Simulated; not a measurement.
## Bi monolayer: heat capacity C_V against temperature, fitted and tested on a withheld row

System: Bi monolayer, 2 Bi in the cell. Cell as run: a = 4.206, b = 4.206, c = 27.260 Å, angles 90.0, 90.0, 120.0°, 2 atoms. From the study “Bi monolayer: phonons and vibrational spectra”.

Method: DFT LDA, scalar-relativistic, plane waves, PAW. Settings shared by all rows: cutoff 420 eV, 9×9×1 k-mesh, 3×3×1 q-mesh, fixed occupations. Values taken over the cell's volume include its vacuum. The program's warnings: symmetry narrowed by fft grid. In a sheet or slab the interpolated bending branch near Γ is rough, since the rotational sum rule isn't imposed. Spin-orbit coupling is left out, which can matter for the heavy elements here. The starting cell was built on a prototype and not taken from a measurement. These are harmonic frequencies at zero temperature: anharmonic shifts, linewidths and thermal expansion are left out.

Harmonic thermodynamic functions per atom, from the density of states. Interpolated from a 3×3×1 q mesh.

Computed values, one withheld:

```tsv
temperature (K)	heat capacity C_V (J/mol-atom/K)
0	0.00
100	21.97
200	?
300	24.53
400	24.69
500	24.77
600	24.81
700	24.84
800	24.85
900	24.86
1000	24.87
```

Q: Fit the rows given and predict the heat capacity C_V at temperature = 200 K.

**Law.** At high temperature the harmonic heat capacity approaches 3R as C_V = 3R (1 − Θ²/20T² + b/T⁴), a parabola in 1/T², with Θ the second-moment Debye temperature. Only rows above 0.85 × 3R are used. In symbols, C_V = c0 + c1 w + c2 w², w = 10⁴/T², with heat capacity C_V in J/mol-atom/K.

**Fit.** Least squares on 9 rows gives c0 = 24.9049, c1 = -3.4324 and c2 = 0.49753.

```tsv
temperature (K)	w	computed	fit	computed − fit
100	1	21.97	21.970	0.000
300	0.11111	24.53	24.530	0.000
400	0.0625	24.69	24.692	-0.002
500	0.04	24.77	24.768	0.002
600	0.027778	24.81	24.810	0.000
700	0.020408	24.84	24.835	0.005
800	0.015625	24.85	24.851	-0.001
900	0.012346	24.86	24.863	-0.003
1000	0.01	24.87	24.871	-0.001
```

The intercept, 24.9, stands against 3R = 24.94 J/(mol K). From the linear term, Θ = √(−20 × 10⁴ c1 / c0) = 166 K.

**Prediction.** At temperature = 200 K, w = 0.25, so the law predicts 24.078 J/mol-atom/K. The computed value is 24.09 J/mol-atom/K, 0.012 above the prediction (0.1 % of it). The row lies between fitted rows, so this is an interpolation. The miss is 5.6 times the rms residual of the fit, 0.002.

Run time: 53 s on 8 threads of Arm Neoverse V2, shared host (DFPT phonons, LDA, Bi, 2 atoms, k-mesh 9×9×1, cutoff 420 eV, q-mesh 3×3×1).

[Logs are printed without paths, hosts, clocks, repeated set-up lines and the standing remarks that a program may print on its own settings, such as how far it seeks lower states.]

[Hosts, paths, dates, database ids (printed as entryN), source tags and the programs' standing remarks are cut or masked in the printed files.]
